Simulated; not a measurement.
Entries from a set of simulations; values are calculated unless marked as measured.

```json
{"subject": "The stack of 1T-HfSTe under silicene, shifted by a third of the diagonal under a gate", "lattice_ang": [[3.7629, -0.0, -0.0], [-1.8815, 3.2588, -0.0], [0.0, 0.0, 43.3564]], "atoms": [["Te", 0.6667, 0.3333, 0.4255], ["Hf", 0.0, 1.0, 0.4689], ["S", 0.3333, 0.6667, 0.4982], ["Si", 0.0, 1.0, 0.5609], ["Si", 0.6667, 0.3333, 0.5745]], "method": "plane-wave DFT, PBEsol-D3(BJ), built-in PAW (and 1 further level or step)", "program": "unnamed code", "settings_of_one_run": "cutoff 420 eV, 54×54×1 k-mesh, Fermi-Dirac occupations, smearing width 0.05 eV, 2 layers, stack of 1T-HfSTe under silicene, shifted by a third of the diagonal, gates one, above, added electrons 0, PAW set soft 2, distance from the layer to a gate 4.5 Å", "cost": "12 runs, 38 min in all on 4 threads of Arm Neoverse V2, shared host (the runs of this entry)", "notes": "The program’s warnings: xc potential rough in thin density. The main runs have no spin polarisation; a magnetic state could lie lower and would change these results. Spin-orbit coupling is left out, which matters for the bands of elements this heavy.", "results": {"gap_with_uncharged_gates": "none", "gate_voltage_at_6x1e13_holes_per_cm2": "-3.82 V", "gate_voltage_at_6x1e13_electrons_per_cm2": "+3.55 V", "total_capacitance_near_4x1e13_holes_per_cm2": "2.50 µF/cm²"}}
```

[Logs are printed without paths, hosts, clocks, repeated set-up lines and the standing remarks that a program may print on its own settings, such as how far it seeks lower states.]

[Hosts, paths, dates, database ids (printed as entryN), source tags and the programs' standing remarks are cut or masked in the printed files.]

[Maps of the electrostatic potential energy from the program leave out the sawtooth potential of an applied field or a dipole correction, so their vacuum need not be flat; planar profiles and work functions include it.]
